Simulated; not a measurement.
**Decaying states in the gap of IBr2Cl**

A new crystal, IBr2Cl: structure, gap and complex bands. It is built by putting I for part of the Cl in the BrCl structure of space group Cmc2_1, with the volume rescaled by atomic radii. The parent structure comes from the Materials Project.

Main program and level: unnamed code; PBEsol DFT, plane waves, PAW files, in the first sound run; inputs show where later runs differ.

This is a report of a sequence of runs, with most program output left out.

The structure was built from a prototype and need not be the compound's stable phase.

## (1) Starting point

It takes space group Cm (No. 8, monoclinic). The conventional cell has a = 5.282 Å, b = 8.454 Å, c = 8.212 Å, α = 90.00°, β = 90.00°, γ = 90.00°. Br has 1 I at 2.50 Å and 1 Cl at 2.58 Å nearest. Br has 1 Cl at 2.50 Å and 1 I at 2.58 Å nearest. Cl has 2 Br at 2.50 to 2.58 Å nearest. I has 2 Br at 2.50 to 2.58 Å nearest. It derives from BrCl. I for part of the Cl in the BrCl structure of space group Cmc2_1. Farther neighbours and most contacts between anions are not listed.

## (2) Relaxing the new crystal

The substituted atoms don't fit the parent's cell, so cell and atoms relax together. A small smearing keeps the run stable in case the gap closes on the way.

Input file input.yaml:

```yaml
crystal:
  lattice:
    - [4.226909166, -2.6408826574, 0.0]
    - [4.226909166, 2.6408826574, 0.0]
    - [0.0, 0.0, 8.2123663773]
  atoms:
    - { symbol: Br, position: [0.006143, 0.993857, 0.626524] }
    - { symbol: Br, position: [0.993857, 0.006143, 0.126524] }
    - { symbol: Cl, position: [0.717494, 0.282506, 0.373476] }
    - { symbol: I, position: [0.282506, 0.717494, 0.873476] }
kpoints:
  mp_grid: { grid: [6, 6, 4] }
scf:
  occupations: { method: gaussian, width: 0.03 }
hamiltonian:
  xc: pbesol
output:
  forces: true
  stress: true
relax:
  f_tol: 0.02
  max_steps: 60
  cell: {}
```

The run is started by

```sh
$ dft run input.yaml --threads 2 --pin off --max-ram 4096MiB --backend cpu --events-out ev --progress --plain --runs-dir out
```

Elapsed: 29 s, on 2 threads of AMD EPYC 9R45 (Zen 5), shared host; peak memory 0.54 GiB.

The steps of the relaxation:

| step | energy less that of the first step (eV) | largest force component (eV/Å) | pressure (GPa) | volume (Å³) |
| --- | --- | --- | --- | --- |
| 1 | 0.0000 | 1.0009 | 0.70 | 183.35 |
| 2 | -0.0570 | 0.5477 | -1.11 | 179.81 |
| 3 | -0.0899 | 0.3266 | -0.31 | 174.58 |
| 4 | -0.1083 | 0.0966 | -0.22 | 171.84 |
| 5 | -0.1223 | 0.0951 | -0.07 | 164.75 |
| 6 | -0.1411 | 0.1887 | 0.37 | 148.02 |
| 7 | -0.1497 | 0.1195 | 0.09 | 146.04 |
| 8 | -0.1592 | 0.0892 | -0.09 | 138.77 |
| 9 | -0.1633 | 0.1147 | -0.28 | 137.80 |
| 10 | -0.1694 | 0.0367 | 0.05 | 136.92 |
| 11 | -0.1703 | 0.0496 | -0.05 | 136.26 |
| 12 | -0.1684 | 0.1331 | -0.06 | 131.78 |
| 13 | -0.1712 | 0.0073 | -0.02 | 135.10 |
| 14 | -0.1713 | 0.0034 | 0.00 | 134.54 |
| 15* | -0.1685 | 0.0033 | -0.01 | 134.54 |

Relaxation steps marked * repeat the geometry before them on a plane-wave basis chosen anew for their cell, so energy and pressure can jump there. Relaxation step 12 was tried and not accepted.

Forces are held to the 2 operations that the run works with; a distortion that breaks them can't arise in this run.

| cell as run | before | after | change |
| --- | --- | --- | --- |
| a (Å) | 4.984 | 4.256 | -14.6 % |
| b (Å) | 4.984 | 4.256 | -14.6 % |
| c (Å) | 8.212 | 8.069 | -1.7 % |
| γ (°) | 63.99 | 66.98 | +4.7 % |
| volume (Å³/atom) | 45.84 | 33.63 | -26.6 % |

The atoms that moved most (Å, as changes of fractional coordinates times the final cell):

```csv
atom,dx,dy,dz,length
I4,0.000,-0.287,0.013,0.288
Cl3,0.000,0.226,0.013,0.226
Br1,0.000,0.060,-0.060,0.084
Br2,0.000,0.001,0.034,0.035
```

The relaxed structure:

```xyz
4
Lattice="3.5498 -2.3485 -0.0001 3.5498 2.3485 0.0001 0.0000 0.0004 8.0691" Properties=species:S:1:pos:R:3 pbc="T T T"
Br    3.5498    2.3798    4.9961
Br    3.5498   -2.3181    1.0553
Cl    3.5498   -0.7954    3.0261
I     3.5498    0.7346    7.0608
```

Numbers from this step:

```yaml
free_energy: -13966.2562 eV
fermi_energy: 3.389 eV
pressure: -0.007901 GPa
```

The largest force component on a free atom ends at 0.0033 eV/Å.

## (3) Band edges

The energy window and the wavevectors of the next steps follow from the band edges, so these are searched first, off the mesh as well.

Input file input.yaml:

```yaml
crystal:
  lattice:
    - [3.5498073236, -2.3484747022, -0.0001425941]
    - [3.5498073236, 2.3484747022, 0.0001425941]
    - [0.0, 0.0004434257, 8.0690992181]
  atoms:
    - { symbol: Br, position: [-0.0066176399, 1.0066176399, 0.6191417209] }
    - { symbol: Br, position: [0.9935559862, 0.0064440138, 0.1307993429] }
    - { symbol: Cl, position: [0.6693766416, 0.3306233584, 0.3750273149] }
    - { symbol: I, position: [0.3436850121, 0.6563149879, 0.8750316213] }
kpoints:
  mp_grid: { grid: [6, 6, 4] }
  band_path: { path: [VBM, CBM], npoints: 30 }
scf:
  occupations: { method: fixed }
hamiltonian:
  xc: pbesol
output:
  eigenvalues: true
  write_potential: true
  write_density: true
  volumetric_format: npy
```

It took 6.7 s on 2 threads; peak memory 0.46 GiB.

This step gave:

```yaml
free_energy: -13966.2563 eV
fermi_energy: 2.745 eV
gap_on_the_k_mesh: 1.288 eV
gap_on_path: 1.288 eV, by band count; negative where bands overlap
direct_gap_on_path: 1.643 eV
edge_places_on_path: 0, 0.3893 1/A along the path
```

Electronic bands along the path, in eV, zero at the Fermi level (highest filled level under fixed occupations); v1 is the highest filled band, c1 the lowest empty one:

| point | v4 | v3 | v2 | v1 | c1 | c2 | c3 | c4 |
| --- | --- | --- | --- | --- | --- | --- | --- | --- |
| VBM | -1.92 | -1.88 | -1.48 | 0.00 | 1.66 | 2.11 | 6.24 | 7.72 |
| halfway | -1.67 | -1.52 | -1.46 | -0.21 | 1.45 | 1.86 | 6.59 | 8.11 |
| CBM | -1.61 | -1.32 | -0.92 | -0.64 | 1.29 | 1.55 | 7.13 | 8.16 |

The searched edges give 1.29 eV, as on the mesh.

## (4) Decaying states in the gap

This step: PBEsol DFT, plane waves, PAW files; complex bands by layer matching along the plane's normal.

The same crystal is laid in a cell whose first two vectors span the (001) plane (indices of the standard conventional cell, whose axes can be ordered otherwise than in the bulk input). At fixed energy and wavevector in the plane the solver finds all kz, real and complex. A few wavevectors are listed, (0, 0), (-0.5, -0.5) and (0.5, 0) in units of the plane's reciprocal vectors; the slowest state needn't be among them.

Input file input.yaml:

```yaml
crystal:
  lattice:
    - [4.256344145, 0.0, 0.0]
    - [1.66476167, 3.917273805, 0.0]
    - [-0.000514991, 0.000778429, 8.069099176]
  atoms:
    - { symbol: Br, position: [0.9933823601, 0.0066176399, 0.6191417209] }
    - { symbol: Br, position: [0.9935559862, 0.0064440138, 0.1307993429] }
    - { symbol: Cl, position: [0.6693766416, 0.3306233584, 0.3750273149] }
    - { symbol: I, position: [0.3436850121, 0.6563149879, 0.8750316213] }
kpoints:
  mp_grid: { grid: [6, 6, 4] }
scf:
  occupations: { method: fixed }
hamiltonian:
  xc: pbesol
output:
  eigenvalues: true
  transmission:
    leads: [[0, 0]]
    kpoints: [[0.0, 0.0], [-0.5, -0.5], [0.5, 0.0]]
    e_range: [-1.0, 2.29]
    de: 0.08
```

Elapsed: 10 s, on 2 threads; peak memory 0.5 GiB.

Numbers from this step:

```yaml
level_to_which_the_leads_are_filled: 0.6441 eV from the Fermi level
decay_constant_at_the_filling_level_zone_centre: 0.2411 Å⁻¹
decay_constant_at_the_filling_level_slowest_listed_point: 0.2112 Å⁻¹
```

K parallel (0, 0); values up to 1.5 1/Å, a degenerate pair printed once or twice; energies at which all values exceed this have no row. Im kz of the slowest decaying states against energy, zero at the highest filled level on the SCF mesh:

```csv
energy (eV),decay 1 (Å⁻¹),decay 2 (Å⁻¹),decay 3 (Å⁻¹),decay 4 (Å⁻¹)
-1.00,0.215,0.316,1.30,1.39
-0.84,0.238,0.359,1.28,1.37
-0.76,0.246,0.376,1.27,1.36
-0.60,0.129,0.259,0.404,1.25
-0.44,0.169,0.268,0.427,1.22
-0.36,0.148,0.270,0.436,1.21
-0.20,0.274,0.452,1.18,1.31
-0.12,0.238,0.274,0.459,1.17
-0.04,0.274,0.338,0.466,1.15
0.04,0.273,0.410,0.471,1.14
0.20,0.269,0.481,0.523,1.10
0.28,0.267,0.485,0.572,1.09
0.44,0.259,0.492,0.665,1.04
0.60,0.248,0.497,0.767,0.975
0.68,0.241,0.499,0.862,0.896
0.84,0.224,0.503,0.891,1.21
1.00,0.201,0.505,0.901,1.19
1.08,0.186,0.505,0.906,1.19
1.24,0.0960,0.189,0.506,0.912
1.40,0.168,0.506,0.917,1.16
1.48,0.152,0.505,0.919,1.15
1.64,0.102,0.503,0.922,1.14
1.72,0.0510,0.502,0.923,1.13
1.88,0.0695,0.499,0.924,1.11
2.04,0.132,0.495,0.924,1.10
2.12,0.149,0.493,0.923,1.09
2.28,0.102,0.168,0.488,0.921
```

K parallel (-0.5, -0.5); values up to 1.5 1/Å, a degenerate pair printed once or twice; energies at which all values exceed this have no row. The Im kz of the slowest decaying states by energy, zero at the highest filled level on the SCF mesh:

```
energy (eV)  decay 1 (Å⁻¹)  decay 2 (Å⁻¹)  decay 3 (Å⁻¹)  decay 4 (Å⁻¹)
      -1.00          0.229          0.363              -              -
      -0.84         0.0355          0.249          0.395              -
      -0.76         0.0397          0.256          0.408              -
      -0.60          0.267          0.430              -              -
      -0.44          0.274          0.448              -              -
      -0.36          0.276          0.456              -              -
      -0.20          0.277          0.469              -              -
      -0.12          0.277          0.475              -              -
      -0.04          0.276          0.480              -              -
       0.04         0.0832          0.275          0.485              -
       0.20          0.183          0.270          0.493              -
       0.28          0.215          0.266          0.496              -
       0.44          0.257          0.266          0.502              -
       0.60          0.244          0.306          0.506              -
       0.68          0.236          0.324          0.508              -
       0.84          0.216          0.355          0.511              -
       1.00          0.188          0.383          0.512           1.49
       1.08          0.170          0.395          0.513           1.49
       1.24          0.112          0.418          0.513           1.47
       1.40          0.102          0.438          0.513           1.46
       1.48         0.0756          0.448          0.513           1.45
       1.64          0.466          0.511           1.43              -
       1.72         0.0891          0.474          0.510           1.42
       1.88          0.157          0.489          0.508           1.41
       2.04          0.194          0.504          0.505           1.39
       2.12         0.0374          0.207          0.503          0.510
       2.28          0.145          0.227          0.499          0.523
```

K parallel (-0.5, -0.5). Re kz of states that move upwards against energy, zero at the highest filled level on the SCF mesh:

| energy (eV) | channel 1 (Å⁻¹) | channel 2 (Å⁻¹) |
| --- | --- | --- |
| -1.00 | 0.341 | - |
| -0.92 | 0.382 | - |
| -0.76 | - | - |
| -0.68 | - | - |
| -0.52 | -0.322 | - |
| -0.44 | -0.292 | - |
| -0.36 | -0.261 | - |
| -0.20 | -0.191 | - |
| -0.12 | -0.146 | - |
| -0.04 | -0.0838 | - |
| 0.04 | - | - |
| 0.12 | - | - |
| 0.28 | - | - |
| 0.36 | - | - |
| 0.44 | - | - |
| 0.60 | - | - |
| 0.68 | - | - |
| 0.84 | - | - |
| 0.92 | - | - |
| 1.00 | - | - |
| 1.16 | - | - |
| 1.24 | - | - |
| 1.40 | -0.227 | - |
| 1.48 | -0.174 | - |
| 1.64 | -0.300 | -0.0491 |
| 1.72 | -0.258 | - |
| 1.80 | -0.222 | - |
| 1.96 | -0.145 | - |
| 2.04 | -0.0970 | - |
| 2.20 | - | - |
| 2.28 | - | - |

K parallel (0.5, 0); values up to 1.5 1/Å, a degenerate pair printed once or twice; energies at which all values exceed this have no row. Im kz of the slowest decaying states against energy, zero at the highest filled level on the SCF mesh:

```csv
energy (eV),decay 1 (Å⁻¹),decay 2 (Å⁻¹),decay 3 (Å⁻¹),decay 4 (Å⁻¹)
-1.00,0.980,1.14,-,-
-0.84,0.0338,0.966,1.12,-
-0.68,0.953,1.10,-,-
-0.52,0.0226,0.940,1.08,-
-0.36,0.158,0.928,1.06,-
-0.20,0.0855,0.274,0.916,1.04
-0.04,0.0909,0.137,0.346,0.905
0.12,0.135,0.169,0.400,0.894
0.28,0.164,0.193,0.443,0.883
0.44,0.186,0.211,0.478,0.872
0.60,0.204,0.224,0.508,0.862
0.84,0.225,0.234,0.544,0.846
1.00,0.236,0.565,0.836,0.858
1.16,0.239,0.585,0.823,0.831
1.32,0.238,0.603,0.794,0.816
1.48,0.232,0.624,0.757,0.805
1.64,0.219,0.663,0.697,0.793
1.80,0.193,0.668,0.782,1.44
1.96,0.137,0.654,0.770,1.42
2.12,0.638,0.758,1.40,-
2.28,0.274,0.618,0.746,1.39
```

At the listed wavevectors the last open channel is at -0.04 eV and the next at +1.32 eV on the grid. At +0.68 eV, the grid energy nearest the filling level (the middle of the gap on the SCF mesh), the slowest state at the listed wavevectors decays with κ = 0.211 Å⁻¹, its amplitude falling by e over 4.7 Å. Through 1 nm of this crystal that state's transmission falls by exp(−2 × 0.211 Å⁻¹ × 10 Å) = 0.015.

## (5) Band edges at another level

This step: PBE DFT, plane waves, PAW files.

The edges again with PBE, at the same atoms.

Input file input.yaml:

```yaml
crystal:
  lattice:
    - [3.5498073236, -2.3484747022, -0.0001425941]
    - [3.5498073236, 2.3484747022, 0.0001425941]
    - [0.0, 0.0004434257, 8.0690992181]
  atoms:
    - { symbol: Br, position: [-0.0066176399, 1.0066176399, 0.6191417209] }
    - { symbol: Br, position: [0.9935559862, 0.0064440138, 0.1307993429] }
    - { symbol: Cl, position: [0.6693766416, 0.3306233584, 0.3750273149] }
    - { symbol: I, position: [0.3436850121, 0.6563149879, 0.8750316213] }
kpoints:
  mp_grid: { grid: [6, 6, 4] }
  band_path: { path: [VBM, CBM], npoints: 30 }
scf:
  occupations: { method: fixed }
hamiltonian:
  xc: pbe
output:
  eigenvalues: true
```

It took 6.8 s on 2 threads; peak memory 0.46 GiB; 13 s of CPU time.

This step gave:

```
free energy        : -14158.9037 eV
Fermi energy       : 2.818 eV
gap on the k-mesh  : 1.351 eV
gap on path        : 1.351 eV, by band count; negative where bands overlap
direct gap on path : 1.691 eV
```

Electronic bands along the path, in eV, zero at the Fermi level (highest filled level under fixed occupations); v1 is the highest filled band, c1 the lowest empty one:

```csv
point,v4,v3,v2,v1,c1,c2,c3,c4
VBM,-1.88,-1.84,-1.47,0.00,1.70,2.15,6.40,7.86
halfway,-1.64,-1.50,-1.43,-0.20,1.50,1.91,6.74,8.26
CBM,-1.58,-1.29,-0.90,-0.63,1.35,1.61,7.28,8.28
```

The searched edges give 1.35 eV, as on the mesh.

Between step 3 and this run (PBE) the value for the gap on path moves from 1.29 eV to 1.35 eV.

## (6) Complex bands at another level

This step: PBE DFT, plane waves, PAW files; complex bands by layer matching along the plane's normal.

The complex bands at that level, over its own gap, at (0, 0) and (-0.5, -0.5).

Input file input.yaml:

```yaml
crystal:
  lattice:
    - [4.256344145, 0.0, 0.0]
    - [1.66476167, 3.917273805, 0.0]
    - [-0.000514991, 0.000778429, 8.069099176]
  atoms:
    - { symbol: Br, position: [0.9933823601, 0.0066176399, 0.6191417209] }
    - { symbol: Br, position: [0.9935559862, 0.0064440138, 0.1307993429] }
    - { symbol: Cl, position: [0.6693766416, 0.3306233584, 0.3750273149] }
    - { symbol: I, position: [0.3436850121, 0.6563149879, 0.8750316213] }
kpoints:
  mp_grid: { grid: [6, 6, 4] }
scf:
  occupations: { method: fixed }
hamiltonian:
  xc: pbe
output:
  eigenvalues: true
  transmission:
    leads: [[0, 0]]
    kpoints: [[0.0, 0.0], [-0.5, -0.5]]
    e_range: [-1.0, 2.35]
    de: 0.08
```

It took 7.1 s on 2 threads; peak memory 0.53 GiB; 11 s of CPU time.

Numbers from this step:

* level to which the leads are filled: 0.6755 eV from the Fermi level
* decay constant at the filling level, zone centre: 0.2510 Å⁻¹
* decay constant at the filling level, slowest listed point: 0.2458 Å⁻¹

K parallel (0, 0); values up to 1.5 1/Å, a degenerate pair printed once or twice; energies at which all values exceed this have no row. Im kz of the slowest decaying states against energy, zero at the highest filled level on the SCF mesh:

```csv
energy (eV),decay 1 (Å⁻¹),decay 2 (Å⁻¹),decay 3 (Å⁻¹),decay 4 (Å⁻¹)
-1.00,0.213,0.318,1.32,1.40
-0.84,0.238,0.362,1.30,1.38
-0.68,0.0366,0.255,0.396,1.27
-0.52,0.160,0.267,0.422,1.25
-0.36,0.150,0.274,0.443,1.23
-0.20,0.278,0.459,1.20,1.32
-0.04,0.280,0.333,0.473,1.17
0.12,0.278,0.466,0.484,1.14
0.28,0.274,0.493,0.568,1.11
0.44,0.267,0.501,0.658,1.06
0.60,0.257,0.506,0.752,1.01
0.84,0.236,0.512,0.900,1.22
1.00,0.215,0.515,0.910,1.21
1.16,0.187,0.516,0.918,1.19
1.32,0.0898,0.189,0.516,0.924
1.48,0.166,0.516,0.929,1.16
1.64,0.127,0.514,0.932,1.15
1.80,0.0199,0.512,0.933,1.14
1.96,0.0915,0.509,0.934,1.12
2.12,0.143,0.505,0.933,1.11
2.28,0.0645,0.168,0.501,0.932
```

K parallel (-0.5, -0.5); values up to 1.5 1/Å, a degenerate pair printed once or twice; energies at which all values exceed this have no row. Im kz of the slowest decaying states against energy, zero at the highest filled level on the SCF mesh:

```
energy (eV)  decay 1 (Å⁻¹)  decay 2 (Å⁻¹)  decay 3 (Å⁻¹)  decay 4 (Å⁻¹)
      -1.00          0.217          0.237          0.367              -
      -0.84         0.0341          0.249          0.400              -
      -0.76         0.0409          0.257          0.413              -
      -0.60          0.269          0.436              -              -
      -0.44          0.277          0.455              -              -
      -0.36          0.279          0.463              -              -
      -0.20          0.282          0.476              -              -
      -0.12          0.282          0.482              -              -
      -0.04          0.282          0.487              -              -
       0.04         0.0841          0.281          0.492              -
       0.20          0.185          0.276          0.501              -
       0.28          0.218          0.273          0.504              -
       0.44          0.265          0.269          0.510              -
       0.60          0.253          0.310          0.515              -
       0.68          0.246          0.327          0.517              -
       0.84          0.228          0.359          0.520              -
       1.00          0.203          0.387          0.522              -
       1.08          0.187          0.399          0.522           1.50
       1.24          0.142          0.422          0.523           1.48
       1.40          0.112          0.443          0.523           1.47
       1.48         0.0970          0.453          0.523           1.46
       1.64          0.471          0.521           1.44              -
       1.72         0.0488          0.479          0.520           1.43
       1.88          0.145          0.495          0.518           1.42
       2.04          0.188          0.509          0.515           1.40
       2.12          0.203          0.514          0.516           1.39
       2.28          0.130          0.225          0.510          0.529
```

K parallel (-0.5, -0.5). The Re kz of states that move upwards by energy, zero at the highest filled level on the SCF mesh:

```csv
energy (eV),channel 1 (Å⁻¹),channel 2 (Å⁻¹)
-1.00,0.336,-
-0.84,-,-
-0.68,-,-
-0.52,-0.326,-
-0.36,-0.264,-
-0.20,-0.193,-
-0.04,-0.0847,-
0.12,-,-
0.28,-,-
0.44,-,-
0.60,-,-
0.68,-,-
0.84,-,-
1.00,-,-
1.16,-,-
1.32,-,-
1.48,-0.210,-
1.64,-0.339,-0.0977
1.80,-0.245,-
1.96,-0.169,-
2.12,-0.0625,-
2.28,-,-
```

At the listed wavevectors the last open channel is at -0.04 eV and the next at +1.40 eV on the grid. At +0.68 eV, the grid energy nearest the filling level (the middle of the gap on the SCF mesh), the slowest state at the listed wavevectors decays with κ = 0.246 Å⁻¹, its amplitude falling by e over 4.1 Å; the first such run, plane (001), gave 0.236 Å⁻¹ over as many of its listed wavevectors.

## (7) What came out

| Item | Value |
| --- | --- |
| band gap | 1.29 eV |
| least decay constant at mid-gap, normal to (001) | 0.211 Å⁻¹ |
| least decay constant, PBE | 0.246 Å⁻¹ |

What this shows: With PBEsol, the slowest decay at the wavevectors tried is κ = 0.211 Å⁻¹, normal to (001). Through such a film the transmission near mid-gap falls as exp(−2κd), a factor of ten every 5.5 Å. A free electron under a barrier of half the gap would need a mass of 0.26 mₑ to decay at this rate. The slowest decay isn't at the zone centre. With PBE the gap goes from 1.29 to 1.35 eV and the decay constant, over the first 2 listed wavevectors, from 0.236 to 0.246 Å⁻¹. The compound is made up by substitution; its stability against other phases and against distortions of the cell's symmetry was not tested. A semilocal functional narrows gaps, while spin-orbit coupling, left out here, narrows them in compounds of heavy elements, so the error in κ can go either way.

[Logs are printed without paths, hosts, clocks, repeated set-up lines and the standing remarks that a program may print on its own settings, such as how far it seeks lower states.]

[Hosts, paths, dates, database ids (printed as entryN), source tags and the programs' standing remarks are cut or masked in the printed files.]

[New means built here by substitution; the compound itself may be known and measured.]
